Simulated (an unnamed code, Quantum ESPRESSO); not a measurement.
# Calculated records

### Mode couplings of ZrTi in the Bh ordering in a second program

The structure is hexagonal, space group P-6m2 (No. 187). Conventional cell: a = 3.060 Å, b = 3.060 Å, c = 4.854 Å, α = 90.00°, β = 90.00°, γ = 120.00°. Nearest to Ti lie 6 Zr at 3.00 Å and 6 Ti at 3.06 Å. Nearest to Zr lie 6 Ti at 3.00 Å and 6 Zr at 3.06 Å. Farther neighbours are not listed.

```
Ti Zr
1.0
     3.06004    0.00000    0.00000
    -1.53002    2.65008    0.00000
     0.00000    0.00000    4.85408
Ti Zr
1 1
Direct
  0.33333 0.66667 0.25000
  0.66667 0.33333 0.75000
```

| Quantity | Value |
| --- | --- |
| method | DFT PBEsol, scalar-relativistic, plane waves, PAW (and 1 further level or step) |
| program | unnamed code and Quantum ESPRESSO 7.5 |
| settings of one run | cutoff 420 eV, 6×6×4 k-mesh, Gaussian occupations, smearing width 0.2 eV, 12×12×8 scattering mesh, electron occupations off, 2×2×2 q-mesh |
| notes | The structure was built from a prototype and need not be the compound’s stable phase. The program’s warnings: phonon interpolation lacks quadrupole term. The resistivity is not converged: the component that moves most changes by 80 % between the two finest meshes at 300 K. The structure is a hand-built model. At 800 K the mean free path from ρℓ/ρ falls to about 0.60 nm in the direction where it is shortest, a few atomic spacings, where real metals begin to saturate below the Boltzmann values. In the run quoted no mode is imaginary at the wavevectors of the 2×2×2 mesh; wavevectors off that mesh are interpolated. Only scattering by harmonic phonons counts; impurities, grain boundaries and thermal expansion are left out. The structure was built by hand as an ordered model, and its stability against other phases was not tested. |
| run | PBEsol, q 2×2×2, k 6×6×4, scattering 12×12×8 (Gaussian smearing of 0.2 eV) |
| coupling constant λ | 1.27 |
| log mean phonon energy ħω_log | 12.3 meV |
| states at the Fermi level | 1.25 states/eV/spin/cell |
| resistivity at 300 K | 55.2, 55.2, 84.2 μΩ cm (xx, yy, zz) |
| Drude plasma energy | 3.93, 3.93, 3.19 eV (xx, yy, zz) |
| resistivity times mean free path | 12.9, 12.9, 14.0 × 10⁻¹⁶ Ω m² (xx, yy, zz) |
| Hall coefficient at 300 K | 16, 16, 55 (field along x, y, z) × 10⁻¹¹ m³/C |
| change between its two finest scattering meshes | λ 912 %, resistivity at 300 K 80 % |
| time of that run | 47 s |
| coupling λ by Gaussian sums at 0.2 eV, Quantum ESPRESSO, GBRV, cutoff 612 eV, q 2×2×2, k 8×8×4 | 0.985 |

On the last rung that gave a resistivity at the base settings (q 2×2×2, k 6×6×4, scattering 12×12×8), ZrTi in the Bh ordering has λ = 1.3 and a phonon-limited resistivity of 64.9 μΩ cm at 300 K. Under gradient-corrected functionals ph.x can misplace modes where the density is low; no frozen-phonon run checks these frequencies.

Wall times in the study that this comes from, which may hold more runs than are used here (PBEsol, ZrTi, 2 atoms), on shared hosts:

| program | run | k-mesh | cutoff | q-mesh | dense mesh | hardware | runs | wall time |
| --- | --- | --- | --- | --- | --- | --- | --- | --- |
| unnamed code | SCF | 6×6×4 | 420 eV | – | – | 4 threads of Arm Neoverse V2 | 1 | 0.95 s |
| unnamed code | cell relaxation | 12×12×6 | 420 eV | – | – | 4 threads of Arm Neoverse V2 | 2 | 5.6 to 8.4 s each |
| unnamed code | DFPT phonons and electron-phonon coupling | 6×6×4 | 420 eV | 2×2×2 | 12×12×8 | 4 threads of Arm Neoverse V2 | 1 | 47 s |

Each time is that of one step. Some steps read the files of earlier runs, which need not all be listed here.

[Logs are printed without paths, hosts, clocks, repeated set-up lines and the standing remarks that a program may print on its own settings, such as how far it seeks lower states.]

[Hosts, paths, dates, database ids (printed as entryN), source tags and the programs' standing remarks are cut or masked in the printed files.]
